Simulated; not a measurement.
# Screening length and gate capacitance of six-layer AA′ honeycomb SiC from the polarisability of one sheet

I have a full calculation of six honeycomb SiC sheets in a field along their normal, and I want to know whether its screening length is sensible. If single sheets could simply be added, one small monolayer calculation would give the gate capacitance of a stack of any height. The stack is hypothetical: its cell was built from a structure type and relaxed, whereas ordinary bulk SiC is tetrahedrally bonded.

## The law I am using

Between two gate planes with charge densities $\pm\sigma$, the displacement $D=\sigma$ is the same at every height. Without the stack the field would be $F_0=D/\varepsilon_0$ and the voltage $F_0d$. A sheet with induced dipole $p$ per cell area $A$ lowers the voltage by $p/(\varepsilon_0A)$. For small fields $p=\alpha F_0$, so the reduction is $F_0\ell$ with

$$\ell=\frac{\alpha}{\varepsilon_0A}.$$

For a slab of thickness $t_{\rm s}$ and permittivity $\varepsilon$ the same reasoning gives $\ell=t_{\rm s}(1-1/\varepsilon)$. Using $\ell$ spares me from choosing a thickness for a single sheet.

Now the approximation. A uniformly polarised sheet makes no field outside itself, so I let every layer feel the same $F_0$ and respond as if free. The lengths then add, as for capacitors in series:

$$V=F_0\Big(d-\sum_i\ell_i\Big),\qquad \frac{C}{A}=\frac{\varepsilon_0}{d-\sum_i\ell_i}.$$

This requires that each sheet's response charge stay clear of its neighbours. The stack has a gap, so treating it as a dielectric at small fields is reasonable.

| quantity | symbol | value | unit | origin |
| --- | --- | --- | --- | --- |
| dipole of a cell per unit field along the normal, free honeycomb SiC monolayer, atoms held, small fields | $\alpha_a$ | 0.1253 | e Å²/V | computed [1] |
| area of its cell | $A_a$ | 8.276 | Å² | computed [1] |
| distance between the outermost atomic planes of the stack | $t$ | 12.40 | Å | computed [1] |
| area of the stack's cell | $A_s$ | 8.533 | Å² | computed [1] |
| distance between the mid-planes of neighbouring sheets | $d_{12}$ | 2.218 | Å | computed [2] |
| gap of the stack along its band path | $E_g$ | 1.036 | eV | computed [2] |
| distance from the outermost atoms to each gate's charge plane | $g$ | 8 | Å | chosen condition |
| relative permittivity of SiO₂ in the definition of the equivalent oxide thickness | $\varepsilon_{ox}$ | 3.9 | – | convention |

[1] Computed: unnamed code, plane-wave DFT, PBE-D3(BJ), built-in PAW; response to a field along the normal, atoms held.

[2] Computed: unnamed code, plane-wave DFT, PBE-D3(BJ), built-in PAW.

Constants: $\varepsilon_0$ = 8.8542×10⁻¹² F/m; $e$ = 1.6022×10⁻¹⁹ C.

## Numbers

The vacuum permittivity in units that suit the polarisability is

$$\tilde\varepsilon_0=\frac{8.8542\times10^{-12}}{1.6022\times10^{-19}}\times10^{-10}=0.005526\ e/(\mathrm{V\,Å}).$$

One free sheet gives

$$\ell_a=\frac{\alpha_a}{\tilde\varepsilon_0A_a}=\frac{0.1253}{0.005526\times8.276}=2.740\ \mathrm{Å}.$$

This already makes me suspicious. In an endless regular stack of spacing $s$, each layer contributes $s(1-1/\varepsilon)$, which is less than $s$. Yet $\ell_a$ exceeds $d_{12}=2.218$ Å, which is the distance between the two outermost sheets at each face. The inner sheets sit further apart, at about 2.6 Å, and $\ell_a$ exceeds that too, as it does the mean spacing of roughly 2.5 Å that follows from $t$ and its five intervals. Simple addition cannot hold for a tall stack. I carry it through to see how much it costs at six layers:

$$\ell=6\times2.740=16.44\ \mathrm{Å}.$$

The sheets in the stack are stretched, with a cell area about 3 % above the free one. Above I kept $\ell$ per sheet; keeping $\alpha$ per cell instead gives

$$\ell'=\frac{6\times0.1253}{0.005526\times8.533}=15.94\ \mathrm{Å}.$$

I continue with the first value. The gate distance and the vacuum-equivalent thickness are

$$d=t+2g=12.40+2\times8=28.40\ \mathrm{Å},$$

$$d_v=d-\ell=28.40-16.44=11.96\ \mathrm{Å}.$$

With $1\ \mathrm{F/m^2}=100\ \mathrm{µF/cm^2}$,

$$\frac{C}{A}=\frac{8.8542\times10^{-12}}{11.96\times10^{-10}}\times100=0.7403\ \mathrm{µF/cm^2}.$$

The equivalent oxide thickness is the SiO₂ thickness with the same capacitance:

$$\mathrm{EOT}=\varepsilon_{ox}d_v=\frac{3.9\times11.96}{10}=4.66\ \mathrm{nm}.$$

These last two values belong to the chosen gate distance as much as to the SiC, since $g$ leaves 8 Å of vacuum on each side.

| quantity | by hand | reference | unit | hand value less reference |
| --- | --- | --- | --- | --- |
| screening length; reference: the whole stack in a field, dipole per area over ε₀ times the field | 16.44 | 14.03 (a) | Å | +2.41 (+17.2 %) |
| screening length with the stack's cell area | 15.94 | 14.03 (a) | Å | +1.91 (+13.6 %) |
| capacitance per area; reference: the same gates with the stack's own screening length | 0.7403 | 0.6162 (a) | µF/cm² | +0.124 (+20 %) |

(a) Full calculation, as in [1].

## Why the sum is too large

The reference is a density-functional calculation of the whole free stack, with the same functional as the monolayer and with the atoms held. The comparison therefore tests the addition of sheets, not the functional. Addition overestimates the screening length by 2.41 Å. Using the stack's cell area removes only 0.50 Å of this, so the treatment of strain is not the main cause.

The main cause is the close spacing. Sheets held by van der Waals forces usually sit more than 3 Å apart; here they are much nearer, with Si facing C. Identical sheets have no lattice mismatch either, so I read their stretching as a sign of bonding between layers. These are no longer six free sheets.

I can estimate the cost by letting the space between the outermost atomic planes screen perfectly. It then contributes $t$, and the two outward-facing halves of the end sheets contribute about $\ell_a/2$ each. The rough ceiling is

$$t+\ell_a=12.40+2.740=15.14\ \mathrm{Å}.$$

The sum of free sheets exceeds this by about 1.3 Å, roughly half the miss. The reference lies below the ceiling, as it should, because the interior has a finite permittivity. In the full calculation the field at the middle of the stack is about 7 % of the applied one. If that held throughout the space between the outermost planes, the interior would fall short of perfect screening by about 0.9 Å, most of the roughly 1.1 Å that remains. The exact division between the interior and the outer faces is argued, not shown.

So the full calculation passes my check, and the simple sum does not. For these gates I would use the reference capacitance, 0.6162 µF/cm². The estimated EOT is too small by about a sixth.

Neither calculation lets the atoms move. In a slow measurement their displacement would add to $\ell$ and raise the capacitance, perhaps appreciably in so polar a material. Real metal gates could also exchange charge with the stack, which ideal charge planes cannot.

## What limits the accuracy

The limiting input is $\alpha_a$, less for its value in the free sheet than for its use inside the stack. The screening length is proportional to $\alpha_a$, but the capacitance varies as $1/(d-\ell)$, so

$$\frac{\delta C}{C}\approx\frac{\ell}{d_v}\,\frac{\delta\alpha_a}{\alpha_a}.$$

The factor $\ell/d_v$ is about 1.4 here: an error of 5 % in the polarisability per layer becomes about 7 % in the capacitance. Gates placed closer would make the factor larger.

Measured cost of this study's runs, whether or not they are used above (PBE-D3(BJ), SiC, k-mesh 18×18×1, cutoff 420 eV), on shared hosts:

| run | atoms | hardware | runs | wall time |
| --- | --- | --- | --- | --- |
| SCF, bands and DOS | 12 | 2 threads of AMD EPYC 7R13 (Zen 3) | 1 | 33 s |
| SCF and bands | 12 | 2 threads of AMD EPYC 7R13 (Zen 3) | 4 | 35 to 44 s each |
| SCF, bands and DOS | 2 | 2 threads of Arm Neoverse V1 | 1 | 6.1 s |
| SCF and bands | 2 | 2 threads of Arm Neoverse V1 | 2 | 6.2 s each |
